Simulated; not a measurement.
# The stack of blue phosphorene under 1T-ZrO2, shifted by a third of the diagonal between two gates, part 2 of 3

How do the bands of the stack of blue phosphorene under 1T-ZrO2, shifted by a third of the diagonal follow a displacement field between two gates?

Plane-wave DFT, LDA, built-in PAW (the session's first sound run).

So far. Step 2 (Relaxing the slab): The lattice constant a goes from 3.275 to 3.236 Å.

## (3) Gated layer, displacement field 0, start network

The slab is cut off from its images along the normal. Two sheets of opposite charge stand for the gates, so the stack stays neutral in a displacement field; barriers ahead of the sheets keep electrons from leaking to them. The uncharged case sets the zero.

The cell differs from the one that the last finished run ended in (c 44.556 → 42.666 Å).

Contents of input.yaml:

```yaml
crystal:
  lattice:
    - [3.2359223237, 0.0, 0.0]
    - [-1.6179611619, 2.802390937, 0.0]
    - [0.0, 0.0, 42.6664823135]
  atoms:
    - { symbol: P, position: [0.6666666667, 0.3333333333, 0.4312518633] }
    - { symbol: P, position: [0.3333333333, 0.6666666667, 0.4601533139] }
    - { symbol: O, position: [0.0, 0.0, 0.5246257728] }
    - { symbol: Zr, position: [0.3333333333, 0.6666666667, 0.5466055998] }
    - { symbol: O, position: [0.6666666667, 0.3333333333, 0.5687481367] }
  periodic: [true, true, false]
  symmetry: { detect: true }
kpoints:
  mp_grid: { grid: [54, 54, 1] }
  band_path:
    path: [[0, 0, 0], [0.5, 0, 0], [0.33333333, 0.33333333, 0], [0, 0, 0]]
    npoints: 16
hamiltonian:
  xc: lda
scf:
  occupations: { method: fermi_dirac, width: 0.02585 }
  convergence: { dr2_threshold: 1.0e-10 }
output:
  forces: true
  eigenvalues: true
  dos: { projected: true, e_range: [-3, 3], de: 0.01 }
  write_potential: true
  write_density: true
  volumetric_format: npy
  elf: true
external_charges:
  - { charge: 0, barrier: 10, axis: 3, height: 28.766, sigma: 0.25 }
  - { charge: 0, barrier: 10, axis: 3, height: 13.9, sigma: 0.25 }
```

The run is started by

```console
dft run input.yaml --threads 4 --pin off --max-ram 6144MiB --backend cpu --events-out ev --progress --plain --runs-dir out
```

Numbers of over 12 decimals in the logs are rounded to 6 here.

The log of the run:

```text
[...]
Crystal: 5 atoms, lattice volume = 386.913 Å³
Basis set: ecut = 420 eV, 7703 PW (Γ)
Bands: 22, of which v1, the nominal top of the filled ones, is band 17 counted from 1 (16 counted from 0)
Symmetry: 6 space group operations
[...]
k-points: 271 of 2916 (time reversal used)
[...]
SCF iter   1: F=—  HF=-6644.466343 eV  |F-HF|=—  |Δ(HF+E_count)|=         —  Δρ=6.06e-3  dr2=2.34e-1  ethr=1.77e-3  ⟨swp⟩=16.1  Hψ=62934  notcnv=0
[...]
SCF iter  12: F=-6644.424928 eV  HF=-6644.424928 eV  |F-HF|=2.18e-11  |Δ(HF+E_count)|=  4.18e-11  Δρ=5.82e-8  dr2=4.72e-11  ethr=1.00e-12  ⟨swp⟩=21.9  Hψ=56930  notcnv=0
SCF 1 converged in 12 iterations: F = -6644.424928 eV  dr2 = 4.72e-11
[...]
NSCF: frozen V_eff on 49 k-points
[...]
SCF converged after 12 iterations
Free energy (F): -6644.424928 eV
[...]
Internal energy: -6644.424928 eV  (E = F + TS)
E sigma→0 (E₀):  -6644.424928 eV
Fermi energy:    -5.382176 eV
[...]
--- Forces (eV/Å), atoms and charges each counted from 1 ---
  atom   1  P      0.00000000     0.00000000    -0.00011302
  atom   2  P     -0.00000000    -0.00000000     0.00136923
  atom   3  O      0.00000000     0.00000000    -0.00013262
  atom   4  Zr    -0.00000000     0.00000000     0.00092463
  atom   5  O     -0.00000000    -0.00000000    -0.00147119
  external charge   1     0.00000000     0.00000000     0.00003324
  external charge   2     0.00000000     0.00000000    -0.00051483
  max |Σ_I F_I| component, the external charges' with the atoms': 9.54e-5 eV/Å
--- Band table (eV; the first three rows and the last of 271) ---
  k-point 0: bands = [... 13 lower, -8.3594, -6.5881, -6.4657, -6.4657, -3.5527, -3.5527, -2.4251, -2.4123, ... 1 higher]
  k-point 1: bands = [... 13 lower, -8.3647, -6.5867, -6.5195, -6.4800, -3.5500, -3.5442, -2.4315, -2.3938, ... 1 higher]
  k-point 2: bands = [... 13 lower, -8.3804, -6.6828, -6.5719, -6.5220, -3.5423, -3.5189, -2.4818, -2.3397, ... 1 higher]
  k-point 270: bands = [... 13 lower, -9.2410, -8.7857, -8.1151, -8.0320, -4.2869, -3.6782, -2.2087, -2.1537, ... 1 higher]
```

Run time: 1.7 min. Hardware: 4 threads of Arm Neoverse V1, shared host; peak memory 2 GiB; 6.9 min of CPU time.

Numbers from this step:

* gap on the k-mesh: 1.794 eV
* gap along the path: 1.796 eV
* smallest direct gap along the path: 2.045 eV
* gap, the smaller of path and mesh: 1.794 eV
* potential beyond the upper barrier and gate, less the barrier, from the Fermi level: 5.408 eV

Running mean over a fixed 2.5 Å (it still follows the layers) of the planar mean; beyond a gate it holds the 10 eV model barrier. Table of electron's electrostatic potential energy less the Fermi level by z:

```csv
z (Å),electron's electrostatic potential energy less the Fermi level (eV)
4,15.4
5,15.4
6,15.4
7,15.4
8,15.4
9,15.4
10,15.4
11,15.4
12,15.4
13,13.9
14,9.96
15,6.14
16,5.09
17,1.63
18,-5.07
19,-10.3
20,-5.29
21,-0.369
22,-4.22
23,-11.7
24,-9.56
25,-0.770
26,4.81
27,5.40
28,7.37
29,11.3
30,14.9
31,15.4
32,15.4
33,15.4
34,15.4
35,15.4
36,15.4
37,15.4
38,15.4
39,15.4
```

The density of states has structure finer than the step of the table below, so its rows give means over 0.1 eV, whole bins alone (the curve runs from -3 to 2.65 eV). Peaks (eV: height): -2.89: 5.26, -2.83: 7.24, -0.95: 8.19, 1.69: 4.29, 2.05: 6.63, 2.35: 4.22, 2.58: 7.13.

Density of states against energy, zero at the Fermi level of the run, which the smearing sets inside the gap; means over each step:

energy (eV), density of states (states/eV a cell) and a bar:
```
     -2.9       4.07 ########################
     -2.8       3.96 #######################
     -2.7       0.55 ###
     -2.6       0.53 ###
     -2.5       0.60 ###
     -2.4       0.70 ####
     -2.3       1.58 #########
     -2.2       1.87 ###########
     -2.1       1.38 ########
     -2.0       1.23 #######
     -1.9       1.14 #######
     -1.8       1.08 ######
     -1.7       1.05 ######
     -1.6       1.03 ######
     -1.5       1.02 ######
     -1.4       1.03 ######
     -1.3       1.07 ######
     -1.2       1.55 #########
     -1.1       2.35 ##############
     -1.0       3.95 #######################
     -0.9       1.82 ###########
     -0.8       0.00 
     -0.7       0.00 
     -0.6       0.00 
     -0.5       0.00 
     -0.4       0.00 
     -0.3       0.00 
     -0.2       0.00 
     -0.1       0.00 
      0.0       0.00 
      0.1       0.00 
      0.2       0.00 
      0.3       0.00 
      0.4       0.00 
      0.5       0.00 
      0.6       0.00 
      0.7       0.00 
      0.8       0.00 
      0.9       0.83 #####
      1.0       0.92 #####
      1.1       0.91 #####
      1.2       1.08 ######
      1.3       1.11 ######
      1.4       1.21 #######
      1.5       1.43 ########
      1.6       2.15 #############
      1.7       3.49 ####################
      1.8       2.85 #################
      1.9       3.91 #######################
      2.0       4.66 ###########################
      2.1       4.71 ############################
      2.2       3.62 #####################
      2.3       3.55 #####################
      2.4       2.94 #################
      2.5       2.29 #############
      2.6       5.13 ##############################
```

Projected DOS per atom over height of the atomic layer and energy from the Fermi level. Layers: P P O Zr O from below.

Values in states/eV, 22 rows by 5 columns, each cell a mean:
```
0.68 0.66 0.21 1.51 0.17
0.58 0.58 0.21 1.87 0.19
0.47 0.47 0.26 2.82 0.26
0.62 0.60 0.08 1.46 0.10
0.52 0.53 0.01 0.27 0.02
0.45 0.45 0.01 0.05 0.00
0.33 0.34 0.01 0.01 0.00
0.00 0.00 0.00 0.00 0.00
0.00 0.00 0.00 0.00 0.00
0.00 0.00 0.00 0.00 0.00
0.00 0.00 0.00 0.00 0.00
0.00 0.00 0.00 0.00 0.00
0.00 0.00 0.00 0.00 0.00
0.37 0.37 0.04 0.01 0.01
1.25 1.26 0.14 0.04 0.04
0.50 0.51 0.03 0.01 0.01
0.49 0.49 0.02 0.01 0.00
0.53 0.52 0.03 0.01 0.00
0.70 0.69 0.06 0.01 0.01
0.52 0.52 0.04 0.01 0.01
0.25 0.25 0.02 0.00 0.01
0.39 0.31 1.63 0.06 1.76
```
Columns: height of the atomic layer (Å) from 18.4 to 24.3 (not evenly spaced); rows upwards: energy from the Fermi level (eV) from -2.98 to 2.62.

The electronic bands at the labelled points (eV, zero at the Fermi level of the run, which the smearing sets inside the gap):

```
  point  band 14  band 15  band 16  band 17  band 18  band 19  band 20  band 21
      Γ    -2.98    -1.21    -1.08    -1.08     1.83     1.83     2.96     2.97
halfway    -3.54    -2.93    -2.48    -0.95     1.25     2.03     2.88     3.19
      M    -3.59    -3.31    -3.19    -2.28     0.93     1.68     2.56     2.90
halfway    -3.90    -3.54    -3.13    -2.27     1.58     2.25     2.87     3.25
      K    -3.86    -3.40    -2.73    -2.65     1.10     1.70     3.17     3.23
halfway    -4.00    -3.84    -2.78    -0.93     2.39     2.55     2.60     3.21
      Γ    -2.98    -1.21    -1.08    -1.08     1.83     1.83     2.96     2.97
```

Valence density in the ca plane at fractional y = 0.333, with atoms of P and O within 0.2 Å of it. It is the smooth field of the valence electrons, not physical close to the nuclei.

Values in e/Å³, 5 rows by 16 columns, each cell a mean:
```
0.0 0.0 0.0 0.0 0.2 0.6 0.4 0.1 0.0 0.1 0.4 1.6 0.2 0.0 0.0 0.0
0.0 0.0 0.0 0.0 0.4 0.3 0.4 0.1 0.0 0.1 0.8 5.1 0.4 0.0 0.0 0.0
0.0 0.0 0.0 0.0 0.2 0.6 0.4 0.1 0.0 0.1 0.4 1.7 0.2 0.0 0.0 0.0
0.0 0.0 0.0 0.0 0.1 0.3 0.4 0.2 0.1 0.4 0.6 0.2 0.0 0.0 0.0 0.0
0.0 0.0 0.0 0.0 0.1 0.2 0.4 0.2 0.1 0.4 0.6 0.2 0.0 0.0 0.0 0.0
```
Columns run along c (16.0 Å, from fractional 0.30 to 0.68 of the cell), rows up along a (3.2 Å). Atoms in or near the plane, at fractional coordinates: P at (0.43, 0.67), O at (0.57, 0.67).

Electrostatic potential energy in the ca plane at fractional y = 0.333, with atoms of P and O within 0.2 Å of it. With pseudopotentials it is smooth inside the atoms' cores, unlike the true potential.

Values in eV, 5 rows by 16 columns, each cell a mean:
```
  0   0  -3 -30 -18  -4  -1  -3  -8 -19  -3   0   0   0   8  10
  0   0  -6 -47 -30  -3  -1  -2  -6 -45 -11   0   0   0   8  10
  0   0  -3 -31 -18  -4  -1  -3  -8 -21  -3   0   0   0   8  10
  0   0  -1  -6 -10  -8  -1  -5 -18 -10  -1   0   0   0   8  10
  0   0  -1  -5 -10  -8  -1  -5 -18 -10  -1   0   0   0   8  10
```
Columns run along c (16.0 Å, from fractional 0.35 to 0.72 of the cell; values clipped at the 3rd and 97th percentile), rows up along a (3.2 Å). Atoms in or near the plane, at fractional coordinates: P at (0.43, 0.67), O at (0.57, 0.67).

ELF in the ca plane at fractional y = 0.333, with atoms of P and O within 0.2 Å of it. It is the smooth field of the valence electrons, not physical close to the nuclei.

Values, 5 rows by 16 columns, each cell a mean:
```
0.02 0.31 0.84 0.70 0.66 0.30 0.05 0.15 0.19 0.69 0.58 0.08 0.00 0.00 0.00 0.00
0.03 0.54 0.95 0.36 0.38 0.12 0.01 0.03 0.39 0.62 0.71 0.13 0.00 0.00 0.00 0.00
0.02 0.33 0.84 0.69 0.65 0.31 0.05 0.13 0.20 0.70 0.59 0.08 0.00 0.00 0.00 0.00
0.00 0.04 0.23 0.42 0.61 0.65 0.15 0.41 0.23 0.19 0.15 0.01 0.00 0.00 0.00 0.00
0.00 0.03 0.20 0.39 0.60 0.67 0.16 0.42 0.23 0.16 0.13 0.01 0.00 0.00 0.00 0.00
```
Columns run along c (16.0 Å, from fractional 0.35 to 0.72 of the cell), rows up along a (3.2 Å). Atoms in or near the plane, at fractional coordinates: P at (0.43, 0.67), O at (0.57, 0.67).

The gap, the smaller of path and mesh, is 1.794 eV.

## (4) Gated layer, displacement field 1.81 V/nm

input.yaml: that of step 3 with these lines changed.

```diff
@@ -26,3 +26,2 @@
   eigenvalues: true
-  dos: { projected: true, e_range: [-3, 3], de: 0.01 }
   write_potential: true
@@ -30,5 +29,6 @@
   volumetric_format: npy
-  elf: true
 external_charges:
   - { charge: 0, barrier: 10, axis: 3, height: 28.766, sigma: 0.25 }
+  - { charge: -0.009068, axis: 3, height: 30.266, sigma: 0.5 }
   - { charge: 0, barrier: 10, axis: 3, height: 13.9, sigma: 0.25 }
+  - { charge: 0.009068, axis: 3, height: 12.4, sigma: 0.5 }
```

The log of the run:

```text
[...]
Crystal: 5 atoms, lattice volume = 386.913 Å³
Basis set: ecut = 420 eV, 7703 PW (Γ)
Bands: 22, of which v1, the nominal top of the filled ones, is band 17 counted from 1 (16 counted from 0)
Symmetry: 6 space group operations
[...]
k-points: 271 of 2916 (time reversal used)
[...]
SCF iter   1: F=—  HF=-6648.678079 eV  |F-HF|=—  |Δ(HF+E_count)|=         —  Δρ=5.83e-2  dr2=1.45e1  ethr=3.10e-3  ⟨swp⟩=16.2  Hψ=61721  notcnv=0
[...]
SCF iter  14: F=-6644.415785 eV  HF=-6644.415785 eV  |F-HF|=3.55e-11  |Δ(HF+E_count)|=  1.09e-11  Δρ=7.55e-8  dr2=5.43e-11  ethr=1.00e-12  ⟨swp⟩=24.3  Hψ=65796  notcnv=0
SCF 1 converged in 14 iterations: F = -6644.415785 eV  dr2 = 5.43e-11
[...]
SCF converged after 14 iterations
Free energy (F): -6644.415785 eV
[...]
Internal energy: -6644.415785 eV  (E = F + TS)
E sigma→0 (E₀):  -6644.415785 eV
Fermi energy:    -5.532185 eV
[...]
--- Forces (eV/Å), atoms and charges each counted from 1 ---
  atom   1  P      0.00000000     0.00000000    -0.00035170
  atom   2  P      0.00000000    -0.00000000     0.00169428
  atom   3  O      0.00000000     0.00000000    -0.08128759
  atom   4  Zr    -0.00000000    -0.00000000     0.16202519
  atom   5  O      0.00000000    -0.00000000    -0.08138937
  external charge   1     0.00000000     0.00000000     0.00002724
  external charge   2     0.00000000     0.00000000    -0.00082075
  external charge   3     0.00000000     0.00000000    -0.00063935
  external charge   4     0.00000000     0.00000000     0.00082009
  max |Σ_I F_I| component, the external charges' with the atoms': 7.80e-5 eV/Å
--- Band table (eV; the first three rows and the last of 271) ---
  k-point 0: bands = [... 13 lower, -8.3423, -6.7334, -6.6187, -6.6187, -3.5379, -3.5379, -2.5769, -2.5649, ... 1 higher]
  k-point 1: bands = [... 13 lower, -8.3476, -6.7326, -6.6719, -6.6331, -3.5352, -3.5294, -2.5840, -2.5465, ... 1 higher]
  k-point 2: bands = [... 13 lower, -8.3633, -6.8363, -6.7166, -6.6750, -3.5274, -3.5041, -2.6343, -2.4923, ... 1 higher]
  k-point 270: bands = [... 13 lower, -9.1990, -8.8032, -8.2778, -8.1354, -4.4400, -3.6696, -2.1964, -2.1388, ... 1 higher]
```

Wall time 1.9 min (4 threads); peak memory 2 GiB; 7.7 min of CPU time.

This step gave:

```yaml
gap_on_the_k_mesh: 1.791 eV
gap_along_the_path: 1.792 eV
smallest_direct_gap_along_the_path: 2.041 eV
gap_the_smaller_of_path_and_mesh: 1.791 eV
potential_beyond_the_upper_barrier_and_gate_less_the_barrier_from_the_fermi_level: 6.565 eV
```

The electronic bands at the labelled points (eV, zero at the Fermi level of the run, which the smearing sets inside the gap):

```csv
point,band 14,band 15,band 16,band 17,band 18,band 19,band 20,band 21
Γ,-2.81,-1.20,-1.09,-1.09,1.99,1.99,2.96,2.97
halfway,-3.37,-2.76,-2.48,-0.95,1.25,2.20,3.05,3.35
M,-3.44,-3.30,-3.03,-2.27,0.92,1.80,2.65,3.02
halfway,-3.73,-3.50,-2.98,-2.27,1.65,2.33,3.03,3.29
K,-3.67,-3.27,-2.75,-2.60,1.09,1.86,3.34,3.39
halfway,-3.85,-3.81,-2.62,-0.93,2.48,2.63,2.74,3.28
Γ,-2.81,-1.20,-1.09,-1.09,1.99,1.99,2.96,2.97
```

Force by atom:

```csv
atom,x (eV/Å),y (eV/Å),z (eV/Å),size
P1,0.000,0.000,0.000,0.000
P2,0.000,0.000,0.002,0.002
O3,0.000,0.000,-0.081,0.081
Zr4,0.000,0.000,0.162,0.162
O5,0.000,0.000,-0.081,0.081
```

The gap, the smaller of path and mesh, is 1.791 eV.

## (5) Gated layer, displacement field -1.81 V/nm

input.yaml: that of step 4 with these lines changed.

```diff
@@ -31,4 +31,4 @@
   - { charge: 0, barrier: 10, axis: 3, height: 28.766, sigma: 0.25 }
-  - { charge: -0.009068, axis: 3, height: 30.266, sigma: 0.5 }
+  - { charge: 0.009068, axis: 3, height: 30.266, sigma: 0.5 }
   - { charge: 0, barrier: 10, axis: 3, height: 13.9, sigma: 0.25 }
-  - { charge: 0.009068, axis: 3, height: 12.4, sigma: 0.5 }
+  - { charge: -0.009068, axis: 3, height: 12.4, sigma: 0.5 }
```

The log of the run:

```text
[...]
Crystal: 5 atoms, lattice volume = 386.913 Å³
Basis set: ecut = 420 eV, 7703 PW (Γ)
Bands: 22, of which v1, the nominal top of the filled ones, is band 17 counted from 1 (16 counted from 0)
Symmetry: 6 space group operations
[...]
k-points: 271 of 2916 (time reversal used)
[...]
--- Band table (eV; the first three rows and the last of 271) ---
  k-point 0: bands = [... 13 lower, -8.3792, -6.4461, -6.3175, -6.3175, -3.5703, -3.5703, -2.2874, -2.2643, ... 1 higher]
  k-point 1: bands = [... 13 lower, -8.3845, -6.4443, -6.3717, -6.3318, -3.5676, -3.5618, -2.2859, -2.2458, ... 1 higher]
  k-point 2: bands = [... 13 lower, -8.4002, -6.5341, -6.4304, -6.3738, -3.5598, -3.5365, -2.3347, -2.1917, ... 1 higher]
  k-point 270: bands = [... 13 lower, -9.2858, -8.7808, -7.9568, -7.9224, -4.1388, -3.6904, -2.2243, -2.1710, ... 1 higher]
[key lines of the parts left out:]
SCF converged after 15 iterations
Free energy (F): -6644.416739 eV
Fermi energy:    -5.236782 eV
```

It took 2.1 min on 4 threads; peak memory 2 GiB.

The gap, the smaller of path and mesh, is 1.796 eV.

## (6) Gated layer, displacement field 3.62 V/nm

input.yaml: that of step 5 with these lines changed.

```diff
@@ -31,4 +31,4 @@
   - { charge: 0, barrier: 10, axis: 3, height: 28.766, sigma: 0.25 }
-  - { charge: 0.009068, axis: 3, height: 30.266, sigma: 0.5 }
+  - { charge: -0.018137, axis: 3, height: 30.266, sigma: 0.5 }
   - { charge: 0, barrier: 10, axis: 3, height: 13.9, sigma: 0.25 }
-  - { charge: -0.009068, axis: 3, height: 12.4, sigma: 0.5 }
+  - { charge: 0.018137, axis: 3, height: 12.4, sigma: 0.5 }
```

The log of the run:

```text
[...]
Crystal: 5 atoms, lattice volume = 386.913 Å³
Basis set: ecut = 420 eV, 7703 PW (Γ)
Bands: 22, of which v1, the nominal top of the filled ones, is band 17 counted from 1 (16 counted from 0)
Symmetry: 6 space group operations
[...]
k-points: 271 of 2916 (time reversal used)
[...]
--- Band table (eV; the first three rows and the last of 271) ---
  k-point 0: bands = [... 13 lower, -8.3284, -6.8817, -6.7765, -6.7765, -3.5264, -3.5264, -2.7355, -2.7220, ... 1 higher]
  k-point 1: bands = [... 13 lower, -8.3337, -6.8818, -6.8287, -6.7908, -3.5237, -3.5178, -2.7414, -2.7035, ... 1 higher]
  k-point 2: bands = [... 13 lower, -8.3494, -6.9945, -6.8643, -6.8328, -3.5160, -3.4925, -2.7916, -2.6495, ... 1 higher]
  k-point 270: bands = [... 13 lower, -9.1603, -8.8384, -8.4447, -8.2277, -4.5977, -3.6655, -2.1882, -2.1270, ... 1 higher]
[key lines of the parts left out:]
SCF converged after 14 iterations
Free energy (F): -6644.389317 eV
Fermi energy:    -5.686487 eV
```

It took 2 min on 4 threads; peak memory 2 GiB.

The electronic bands at the labelled points (eV, zero at the Fermi level of the run, which the smearing sets inside the gap):

```csv
point,band 14,band 15,band 16,band 17,band 18,band 19,band 20,band 21
Γ,-2.64,-1.20,-1.09,-1.09,2.16,2.16,2.95,2.96
halfway,-3.20,-2.60,-2.48,-0.95,1.25,2.37,3.22,3.50
M,-3.35,-3.22,-2.87,-2.26,0.92,1.90,2.74,3.16
halfway,-3.58,-3.44,-2.82,-2.26,1.70,2.44,3.16,3.33
K,-3.47,-3.15,-2.76,-2.54,1.09,2.02,3.50,3.56
halfway,-3.81,-3.65,-2.45,-0.93,2.49,2.78,2.90,3.31
Γ,-2.64,-1.20,-1.09,-1.09,2.16,2.16,2.95,2.96
```

The gap, the smaller of path and mesh, is 1.786 eV.

## (7) Gated layer, displacement field -3.62 V/nm

input.yaml: that of step 6 with these lines changed.

```diff
@@ -26,2 +26,3 @@
   eigenvalues: true
+  dos: { projected: true, e_range: [-3, 3], de: 0.01 }
   write_potential: true
@@ -29,6 +30,7 @@
   volumetric_format: npy
+  elf: true
 external_charges:
   - { charge: 0, barrier: 10, axis: 3, height: 28.766, sigma: 0.25 }
-  - { charge: -0.018137, axis: 3, height: 30.266, sigma: 0.5 }
+  - { charge: 0.018137, axis: 3, height: 30.266, sigma: 0.5 }
   - { charge: 0, barrier: 10, axis: 3, height: 13.9, sigma: 0.25 }
-  - { charge: 0.018137, axis: 3, height: 12.4, sigma: 0.5 }
+  - { charge: -0.018137, axis: 3, height: 12.4, sigma: 0.5 }
```

The log of the run:

```text
[...]
Crystal: 5 atoms, lattice volume = 386.913 Å³
Basis set: ecut = 420 eV, 7703 PW (Γ)
Bands: 22, of which v1, the nominal top of the filled ones, is band 17 counted from 1 (16 counted from 0)
Symmetry: 6 space group operations
[...]
k-points: 271 of 2916 (time reversal used)
[...]
--- Band table (eV; the first three rows and the last of 271) ---
  k-point 0: bands = [... 13 lower, -8.4012, -6.3077, -6.1742, -6.1742, -3.5900, -3.5900, -2.2418, -2.1211, ... 1 higher]
  k-point 1: bands = [... 13 lower, -8.4065, -6.3056, -6.2287, -6.1886, -3.5874, -3.5815, -2.2338, -2.1356, ... 1 higher]
  k-point 2: bands = [... 13 lower, -8.4222, -6.3903, -6.2926, -6.2305, -3.5796, -3.5563, -2.2231, -2.1787, ... 1 higher]
  k-point 270: bands = [... 13 lower, -9.3327, -8.7847, -7.8102, -7.8032, -3.9957, -3.7059, -2.2426, -2.1904, ... 1 higher]
[key lines of the parts left out:]
SCF converged after 14 iterations
Free energy (F): -6644.391215 eV
Fermi energy:    -5.096388 eV
```

Wall time 2 min (4 threads); peak memory 2 GiB.

The gap, the smaller of path and mesh, is 1.796 eV.

[end of part 2 of 3]

[Logs are printed without paths, hosts, clocks, repeated set-up lines and the standing remarks that a program may print on its own settings, such as how far it seeks lower states.]

[Hosts, paths, dates, database ids (printed as entryN), source tags and the programs' standing remarks are cut or masked in the printed files.]

[Maps of the electrostatic potential energy from the program leave out the sawtooth potential of an applied field or a dipole correction, so their vacuum need not be flat; planar profiles and work functions include it.]
